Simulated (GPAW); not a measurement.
# Core-hole calculation of the O K edge in Mg3VO4 (Pm-3m), part 2 of 3

What does one-electron theory with a core hole give for the O K edge of Mg3VO4 (Pm-3m)?

GPAW 26.7.0; X-ray absorption from dipole matrix elements to empty bands, plane-wave PAW LDA+U.

So far. Step 2 (The field without a hole): The mesh shows a gap of 1.58 eV, so the hole is first treated in a charged cell, without the excited electron.

### Step 4. Spectrum with FCH, O atom 9

The holes are 6.1 Å apart. In GPAW the data set carries the hole's charge, so charge=0 means a charged cell and charge=-1 a neutral one. The excited electron is left out and a uniform background balances the charge. After the field has converged, empty bands are computed with the density fixed and the dipole matrix elements are summed.

The absorber has 1 Mg at 2.15 Å, 1 V at 2.15 Å, 2 Mg at 2.15 Å, 1 V at 2.15 Å and 1 Mg at 2.15 Å (octahedral, site symmetry 4/mmm).

The input, xas.py:

```python
import numpy as np
from ase import Atoms
from ase.parallel import parprint, paropen
from gpaw import GPAW, PW, FermiDirac, Mixer, MixerDif, setup_paths
from gpaw.test import gen
setup_paths.insert(0, '.')
gen('O', name='fch1s', xcname='LDA', corehole=(1, 0, 1), write_xml=True)
from gpaw.mpi import world
world.barrier()

atoms = Atoms('V2Mg6O8',
    cell=[[4.30910816, 4.30910816, 0],
     [0, 4.30910816, 4.30910816],
     [4.30910816, 0, 4.30910816]],
    scaled_positions=[[0, 0, 0],
     [0.5, 0.5, 0.5],
     [0.5, 0, 0],
     [0, 0.5, 0.5],
     [0, 0, 0.5],
     [0.5, 0.5, 0],
     [0, 0.5, 0],
     [0.5, 0, 0.5],
     [0.25, 0.25, 0.75],
     [0.75, 0.75, 0.25],
     [0.75, 0.25, 0.25],
     [0.25, 0.75, 0.75],
     [0.25, 0.25, 0.25],
     [0.75, 0.75, 0.75],
     [0.25, 0.75, 0.25],
     [0.75, 0.25, 0.75]],
    magmoms=[2.0, -2.0, 0.0, 0.0, 0.0, 0.0, 0.0, 0.0, 0.0, 0.0, 0.0, 0.0, 0.0, 0.0, 0.0, 0.0],
    pbc=True)
atoms.calc = calc = GPAW(legacy_gpaw=True, mode=PW(500, force_complex_dtype=True), xc='LDA', setups={'V': ':d,3', 8: 'fch1s'},
    kpts={'size': (3, 3, 3), 'gamma': True}, occupations=FermiDirac(0.02),
    charge=0, mixer=MixerDif(0.05, 8, 50), maxiter=150,
    convergence={'density': 0.0001, 'eigenstates': 1e-6}, txt='scf.txt')
energy = atoms.get_potential_energy() + calc.get_reference_energy()
ef = calc.get_fermi_level()
out = dict(energy=energy, fermi=ef, forces=atoms.get_forces().tolist(), magmoms=atoms.get_magnetic_moments().tolist())
parprint(f'all-electron energy {energy:.4f} eV, Fermi level {ef:.4f} eV')
ev = np.array([[calc.get_eigenvalues(k, s) for k in range(len(calc.get_ibz_k_points()))] for s in range(calc.get_number_of_spins())])
out['homo'], out['lumo'], out['counts'] = ev[ev < ef].max(), ev[ev > ef].min(), sorted(set((ev < ef).sum((0, 2)).tolist()))
out['filled'] = (ev[:, 0] < ef).sum(1).tolist()

from ase.units import Ha
from gpaw.xas import dipole_matrix_elements
nb = int(calc.get_number_of_electrons() / 2) + 108
top, nb = nb, nb + 8 + nb // 12
nscf = calc.fixed_density(kpts={'size': (4, 4, 4), 'gamma': True}, nbands=nb,
    convergence={'bands': top, 'eigenstates': 5e-3}, maxiter=60, txt='nscf.txt')
cell = atoms.cell.array
ops = [cell.T @ U.T @ np.linalg.inv(cell.T) for U in nscf.wfs.kd.symmetry.op_scc]
filled = [67, 67]  # bands filled in the ground state, by spin
E = np.arange(-6, 34, 0.1)
fwhm = np.interp(E, [4, 25], [0.9, 3.5])
Y, X, zero, highest = 0, 0, 1e9, 1e9
for spin in range(nscf.get_number_of_spins()):
    wfs = nscf.wfs
    mine = wfs.bd.get_slice()  # this rank's bands
    A = dipole_matrix_elements(wfs.setups[8])
    eps = np.zeros((wfs.kd.nibzkpts, nb))
    d = np.zeros((3, A.shape[1], wfs.kd.nibzkpts, nb), complex)
    for kpt in wfs.kpt_u:
        if kpt.s == spin and 8 in kpt.P_ani:
            eps[kpt.k, mine] = kpt.eps_n * Ha
            d[:, :, kpt.k, mine] = (kpt.weight * wfs.nspins / 2) ** 0.5 * np.inner(A, kpt.P_ani[8])
    world.sum(eps)
    world.sum(d)
    T = np.einsum('amkn,bmkn->abkn', d, d.conj()).real
    T = sum(np.einsum('ai,ijkn,bj->abkn', R, T, R) for R in ops) / len(ops)
    empty = np.ones_like(eps, bool) & (np.arange(nb) >= filled[spin])
    zero, highest = min(zero, eps[empty].min()), min(highest, eps[:, top - 1].min())
    lines = [(eps, T, empty)] if spin == 0 else lines + [(eps, T, empty)]
for eps, T, empty in lines:
    f = np.einsum('aakn->akn', T).reshape(3, -1)
    x = eps.ravel() - zero
    w = np.interp(x, E, fwhm) / 2.35482
    g = np.exp(-0.5 * ((E[:, None] - x) / w) ** 2) / (w * (2 * np.pi) ** 0.5)
    Y = Y + (f * empty.ravel()) @ g.T
    X = X + (f * ~empty.ravel()) @ g.T
out.update(E=E.round(2).tolist(), xas=Y.tolist(), xes=X.tolist(), zero=zero, valid=highest - zero, nk=len(eps), nb=nb)
for i in range(0, len(E), 10):
    parprint(f'{E[i]:7.2f}', *(f'{v:10.3e}' for v in Y[:, i]))
import json
with paropen('out.json', 'w') as f:
    json.dump(out, f)
```

Launch:

```bash
$ OMP_NUM_THREADS=1 mpirun -n 4 gpaw python xas.py
```

Numbers of over 12 decimals in the logs are rounded to 6 here.

The program printed:

```text
Input parameters:
  convergence: {density: 0.0001,
                eigenstates: 1e-06}
  kpts: {gamma: True,
         size: (3, 3, 3)}
  maxiter: 150
  mixer: {backend: pulay,
          beta: 0.05,
          method: difference,
          nmaxold: 8,
          weight: 50}
  mode: {ecut: 500.0,
         force_complex_dtype: True,
         name: pw}
  occupations: {fixmagmom: False,
                name: fermi-dirac,
                width: 0.02}
  setups: {8: fch1s,
           V: :d,3}

Initialize ...

[... PAW data sets ...]

Reference energy: -99771.181591  # eV

Spin-polarized calculation.
Initial magnetic moment: 0.000000

[... convergence settings ...]
Symmetries present (total): 8
  [... symmetry matrices ...]

27 k-points: 3 x 3 x 3 Monkhorst-Pack grid
6 k-points in the irreducible part of the Brillouin zone
       k-points in crystal coordinates                weights
   0:     0.00000000    0.00000000    0.00000000          1/27
   1:     0.33333333    0.00000000   -0.33333333          8/27
   2:     0.33333333    0.00000000    0.33333333          4/27
   3:     0.33333333    0.33333333   -0.33333333          4/27
   4:     0.33333333    0.33333333    0.00000000          2/27
   5:     0.33333333    0.33333333    0.33333333          8/27

Wave functions: Plane wave expansion
  Cutoff energy: 500.000 eV
  Number of coefficients (min, max): 4015, 4087
  Pulay-stress correction: 0.000000 eV/Ang^3 (de/decut=0.000000)
  Using FFTW library
  Wavefunction extrapolation:
    Improved wavefunction reuse through dual PAW basis

Occupation numbers: Fermi-Dirac:
  width: 0.0200  # eV

Eigensolver
   Davidson(niter=2)

Densities:
  Coarse grid: 32*32*32 grid
  Fine grid: 64*64*64 grid
  Total Charge: 1.000000

Density mixing:
  Method: difference
  Backend: pulay
  Linear mixing parameter: 0.05
  old densities: 8
  Width of damping distribution: 1.1
  Damping of long wavelength oscillations: 50

[... Hamiltonian set-up ...]
Number of atoms: 16
Number of atomic orbitals: 106
Number of bands in calculation: 85
Number of valence electrons: 134
Bands to converge: occupied

... initialized

Initializing position-dependent things.

Density initialized from atomic densities
Creating initial wave functions:
  85 bands from LCAO basis set

                           O
                    O
                      O

               O    V     O
              Mg   O
               Mg   O
        Mg    O    Mg

            Mg
              Mg
       V

Atomic positions and initial magnetic moments

Positions:
   0 V      0.000000    0.000000    0.000000    ( 0.0000,  0.0000,  2.0000)
   1 V      4.309108    4.309108    4.309108    ( 0.0000,  0.0000, -2.0000)
   2 Mg     2.154554    2.154554    0.000000    ( 0.0000,  0.0000,  0.0000)
   3 Mg     2.154554    2.154554    4.309108    ( 0.0000,  0.0000,  0.0000)
   4 Mg     2.154554    0.000000    2.154554    ( 0.0000,  0.0000,  0.0000)
   5 Mg     2.154554    4.309108    2.154554    ( 0.0000,  0.0000,  0.0000)
   6 Mg     0.000000    2.154554    2.154554    ( 0.0000,  0.0000,  0.0000)
[...]
13 O      6.463662    6.463662    6.463662    ( 0.0000,  0.0000,  0.0000)
  14 O      2.154554    4.309108    4.309108    ( 0.0000,  0.0000,  0.0000)
  15 O      6.463662    4.309108    4.309108    ( 0.0000,  0.0000,  0.0000)

Unit cell:
           periodic     x           y           z      points  spacing
  1. axis:    yes    4.309108    4.309108    0.000000    32     0.1555
  2. axis:    yes    0.000000    4.309108    4.309108    32     0.1555
  3. axis:    yes    4.309108    0.000000    4.309108    32     0.1555

  Lengths:   6.093999   6.093999   6.093999
  Angles:   60.000000  60.000000  60.000000

Effective grid spacing dv^(1/3) = 0.1697

iter:   1  -152.989791                   -0.0000
iter:   2  -152.560572   -0.60  -1.09    -0.0008
[...]
iter:  15  -144.876727c  -5.27  -3.78    -0.0000
iter:  16  -144.876714c  -6.27c -4.36c   -0.0000

Converged after 16 iterations.

Dipole moment: (-0.000000, -0.838289, -0.000000) |e|*Ang

Total magnetic moment: (0.000000, 0.000000, -0.000000)
Local magnetic moments:
   0 V  ( 0.000000,  0.000000,  2.537568)
   1 V  ( 0.000000,  0.000000, -2.521408)
   2 Mg ( 0.000000,  0.000000,  0.002436)
   3 Mg ( 0.000000,  0.000000,  0.002436)
   4 Mg ( 0.000000,  0.000000, -0.000067)
   5 Mg ( 0.000000,  0.000000, -0.000067)
   6 Mg ( 0.000000,  0.000000,  0.002436)
   7 Mg ( 0.000000,  0.000000,  0.002436)
   8 O  ( 0.000000,  0.000000, -0.155510)
   9 O  ( 0.000000,  0.000000,  0.000891)
  10 O  ( 0.000000,  0.000000,  0.001526)
  11 O  ( 0.000000,  0.000000,  0.001526)
  12 O  ( 0.000000,  0.000000,  0.002238)
  13 O  ( 0.000000,  0.000000,  0.002238)
  14 O  ( 0.000000,  0.000000,  0.001526)
  15 O  ( 0.000000,  0.000000,  0.001526)

Energy contributions relative to reference atoms: (reference = -99771.181591)

Kinetic:        +34.232115
Potential:      -45.451921
External:        +0.000000
XC:            -133.283615
Entropy (-ST):   -0.000000
Local:           -0.373293
SIC:             +0.000000
--------------------------
Free energy:   -144.876714
Extrapolated:  -144.876714

Spin contamination: 3.475155 electrons
Showing only first 2 kpts
                      Up                     Down
 Kpt  Band  Eigenvalues  Occupancy  Eigenvalues  Occupancy
  0    65      6.48600    1.00000      6.48187    1.00000
  0    66      6.65835    1.00000      6.64912    1.00000
  0    67      8.42961    0.00000      8.29554    0.00000
  0    68     10.69738    0.00000     10.65236    0.00000

  1    65      6.78667    1.00000      6.75929    1.00000
  1    66      7.03974    1.00000      7.02915    1.00000
  1    67     10.70736    0.00000     10.55738    0.00000
  1    68     10.96597    0.00000     10.90506    0.00000

Fermi level: 7.87009

Gap: 1.251 eV
Transition (v -> c):
  (s=0, k=2, n=66, [0.33, 0.00, 0.33]) -> (s=1, k=0, n=67, [0.00, 0.00, 0.00])
Direct/indirect transitions are different
Direct gap: 1.637 eV
Transition at: (s=0->1, k=0, n=66, [0.00, 0.00, 0.00])

Forces in eV/Ang:
  0 V    -0.00000   -1.55159    0.00000
  1 V     0.00000    1.47475    0.00000
  2 Mg    1.65156    0.00502    0.00000
  3 Mg   -1.65156    0.00502    0.00000
  4 Mg    0.00000   -0.00124   -0.00000
  5 Mg    0.00000   -0.00124    0.00000
  6 Mg    0.00000    0.00502    1.65156
[...]
13 O     0.00000   -0.00084    0.00000
 14 O    -0.00224    0.00865    0.00000
 15 O     0.00224    0.00865    0.00000
Scalar-relativistic atomic LDA calculation for O (Oxygen, Z=8)
Core hole in 1s state (1s occupation: 1.0)
300 radial gridpoints.
|------------------------------------------------|
|------------------------------------------------|
[... the atom generator's iteration count ...]

Energy contributions:
-------------------------
Kinetic:      +54.046737
XC:            -5.876031
Potential:   -102.458324
-------------------------
Total:        -54.287618

state      eigenvalue         ekin         rmax
-----------------------------------------------
1s^1.0 :   -21.731873    30.611423        0.127
2s^2.0 :    -1.594915     4.066245        0.801
2p^4.0 :    -1.067100     3.825706        0.682
-----------------------------------------------
(units: Bohr and Hartree)

Generating PAW setup
Kinetic energy of the core from tauc = 30.636371
Cutoffs:
rc(s)=1.300
rc(p)=1.130
rc(d)=1.170
rc(vbar)=1.300
rc(comp)=1.260
rc(nct)=1.300

Kinetic energy of the core states: 30.611423
Charge: 1.0
Core electrons: 1.0
Valence electrons: 6.0
Pseudo-core charge: 0.000198
Shape function alpha=6.299
Pseudo-electron charge 5.280306
state    eigenvalue         norm
--------------------------------
2s(2) :    -1.594915     1.065643
*s    :    -0.594915
2p(4) :    -1.067100     0.787205
*p    :    -0.067100
*d    :     0.000000
--------------------------------

Diagonalizing with gridspacing h=0.050

state   all-electron     PAW
-------------------------------
2s:      -1.594915    -1.596334
2p:      -1.067100    -1.073375
*d:                   -0.060686
*f:                   -0.013559
-------------------------------
all-electron energy -99916.0583 eV, Fermi level 7.8701 eV
  -6.00  3.317e-70  5.832e-62  3.317e-70
  -5.00  7.506e-54  1.319e-45  7.506e-54
  -4.00  3.012e-40  3.195e-32  3.012e-40
  -3.00  8.275e-28  8.377e-22  8.275e-28
  -2.00  6.215e-18  2.433e-14  6.215e-18
  -1.00  5.528e-11  8.690e-10  5.528e-11
  -0.00  6.584e-07  5.592e-07  6.584e-07
[...]
31.00  8.816e-05  1.835e-04  8.816e-05
  32.00  8.639e-05  1.584e-04  8.639e-05
  33.00  7.863e-05  1.336e-04  7.863e-05
```

Wall time 1.9 min (4 MPI ranks of Intel Xeon Platinum 8488C (Sapphire Rapids), shared host); peak memory 0.65 GiB; 7.4 min of CPU time.

The O K spectrum, O atom 9, full core hole (charged cell) (energy from the lowest empty level; intensity scaled to a mean of 1 over the first 20 eV):

```csv
E (eV),intensity
-2.0,0.00
-1.4,0.00
-0.8,0.00
-0.2,0.00
0.4,0.03
1.0,0.11
1.6,0.29
2.2,1.03
2.8,2.39
3.4,1.71
4.0,1.66
4.6,2.28
5.2,2.05
5.8,1.84
6.4,2.30
7.0,2.83
7.6,2.14
8.2,1.13
8.8,0.55
9.4,0.36
10.0,0.34
10.6,0.42
11.2,0.60
11.8,0.82
12.4,1.01
13.0,1.09
13.6,1.00
14.2,0.78
14.8,0.57
15.4,0.46
16.0,0.44
16.6,0.44
17.2,0.45
17.8,0.46
18.4,0.47
19.0,0.50
19.6,0.57
20.2,0.67
20.8,0.79
21.4,0.92
22.0,1.01
22.6,1.06
23.2,1.04
23.8,0.97
24.4,0.87
25.0,0.78
25.6,0.72
26.2,0.72
26.8,0.75
27.4,0.79
28.0,0.83
28.6,0.86
29.2,0.89
29.8,0.91
30.4,0.92
31.0,0.91
```

Main maxima below 24 eV (height): 2.9 eV (2.43), 4.7 eV (2.30), 7.0 eV (2.83), 13.0 eV (1.09) and 22.7 eV (1.06). A K edge sees empty p states; the first features are O p mixed into the empty d states of the V neighbours, and the broad ones above probably into the cations' higher empty bands.

The hole costs E(hole) − E(ground) = 518.18 eV, and the lowest empty level of the hole cell on the spectrum's mesh lies at 8.30 eV, which puts the zero at 526.47 eV. The functional and the charged cell's background leave an error in such absolute values: in the free atom LDA prices this hole 4.1 eV below PBE (computed apart), and PBE is itself good to a few eV.

### Step 5. Spectrum with FCH, O atom 13

The holes are 6.1 Å apart. The excited electron is left out and a uniform background balances the charge. After the field has converged, empty bands are computed with the density fixed and the dipole matrix elements are summed.

The absorber has 6 Mg at 2.15 Å (octahedral, site symmetry m-3m).

xas.py, as its differences from that of step 4:

```diff
@@ -32,3 +32,3 @@
     pbc=True)
-atoms.calc = calc = GPAW(legacy_gpaw=True, mode=PW(500, force_complex_dtype=True), xc='LDA', setups={'V': ':d,3', 8: 'fch1s'},
+atoms.calc = calc = GPAW(legacy_gpaw=True, mode=PW(500, force_complex_dtype=True), xc='LDA', setups={'V': ':d,3', 12: 'fch1s'},
     kpts={'size': (3, 3, 3), 'gamma': True}, occupations=FermiDirac(0.02),
@@ -59,3 +59,3 @@
     mine = wfs.bd.get_slice()  # this rank's bands
-    A = dipole_matrix_elements(wfs.setups[8])
+    A = dipole_matrix_elements(wfs.setups[12])
     eps = np.zeros((wfs.kd.nibzkpts, nb))
@@ -63,5 +63,5 @@
     for kpt in wfs.kpt_u:
-        if kpt.s == spin and 8 in kpt.P_ani:
+        if kpt.s == spin and 12 in kpt.P_ani:
             eps[kpt.k, mine] = kpt.eps_n * Ha
-            d[:, :, kpt.k, mine] = (kpt.weight * wfs.nspins / 2) ** 0.5 * np.inner(A, kpt.P_ani[8])
+            d[:, :, kpt.k, mine] = (kpt.weight * wfs.nspins / 2) ** 0.5 * np.inner(A, kpt.P_ani[12])
     world.sum(eps)
```

The program printed:

```text
Input parameters:
  convergence: {density: 0.0001,
                eigenstates: 1e-06}
  kpts: {gamma: True,
         size: (3, 3, 3)}
  maxiter: 150
  mixer: {backend: pulay,
          beta: 0.05,
          method: difference,
          nmaxold: 8,
          weight: 50}
  mode: {ecut: 500.0,
         force_complex_dtype: True,
         name: pw}
  occupations: {fixmagmom: False,
                name: fermi-dirac,
[...]
2s:      -1.594915    -1.596334
2p:      -1.067100    -1.073375
*d:                   -0.060686
*f:                   -0.013559
-------------------------------
all-electron energy -99916.0172 eV, Fermi level 7.8139 eV
  -6.00  1.426e-73  1.426e-73  1.426e-73
  -5.00  1.702e-56  1.702e-56  1.702e-56
  -4.00  9.252e-41  9.252e-41  9.252e-41
  -3.00  6.616e-28  6.616e-28  6.616e-28
[...]
32.00  8.883e-05  8.883e-05  8.883e-05
  33.00  7.517e-05  7.517e-05  7.517e-05
[key lines of the parts left out:]
Converged after 18 iterations.
Dipole moment: (-1.027936, -1.027936, -1.027936) |e|*Ang
Free energy:   -144.835594
Fermi level: 7.81391
```

Elapsed: 71 s, on 4 MPI ranks; peak memory 0.62 GiB.

The O K spectrum, O atom 13, full core hole (charged cell) (energy from the lowest empty level; intensity scaled to a mean of 1 over the first 20 eV):

```csv
E (eV),intensity
-2.0,0.00
-1.5,0.00
-1.0,0.00
-0.5,0.00
0.0,0.00
0.5,0.05
1.0,0.12
1.5,0.19
2.0,0.44
2.5,0.67
3.0,1.17
3.5,1.77
4.0,1.95
4.5,2.50
5.0,3.01
5.5,2.81
6.0,2.10
6.5,2.13
7.0,2.83
7.5,2.67
8.0,1.73
8.5,0.93
9.0,0.54
9.5,0.39
10.0,0.33
10.5,0.29
11.0,0.27
11.5,0.29
12.0,0.38
12.5,0.50
13.0,0.62
13.5,0.71
14.0,0.78
14.5,0.82
15.0,0.82
15.5,0.80
16.0,0.74
16.5,0.64
17.0,0.55
17.5,0.49
18.0,0.49
18.5,0.53
19.0,0.62
19.5,0.76
20.0,0.92
20.5,1.07
21.0,1.18
21.5,1.25
22.0,1.27
22.5,1.25
23.0,1.20
23.5,1.12
24.0,1.02
24.5,0.91
25.0,0.78
25.5,0.65
26.0,0.55
26.5,0.46
27.0,0.40
27.5,0.37
28.0,0.37
28.5,0.39
29.0,0.43
29.5,0.49
30.0,0.55
30.5,0.62
31.0,0.66
31.5,0.68
```

Main maxima below 24 eV (height): 5.1 eV (3.04), 7.2 eV (2.91), 14.9 eV (0.82) and 22.0 eV (1.27). A K edge sees empty p states on the absorber.

The hole costs E(hole) − E(ground) = 518.22 eV, and the lowest empty level of the hole cell on the spectrum's mesh lies at 8.11 eV, which puts the zero at 526.33 eV.

(Part 2 of 3 ends here.)

[Banner, clock and machine lines of the logs are left out without a mark of their own.]

[Logs are printed without paths, hosts, clocks, repeated set-up lines and the standing remarks that a program may print on its own settings, such as how far it seeks lower states.]

[Hosts, paths, dates, database ids (printed as entryN), source tags and the programs' standing remarks are cut or masked in the printed files.]

[Lists of maxima count a maximum above −3 eV only where it reaches 4 % of the highest in the window and stands out from its surroundings by 2 % of it (1.5 % where it reaches 55 %); shoulders and weaker maxima are passed over, and of the rest the first, up to two pre-edge ones and the few strongest are named.]
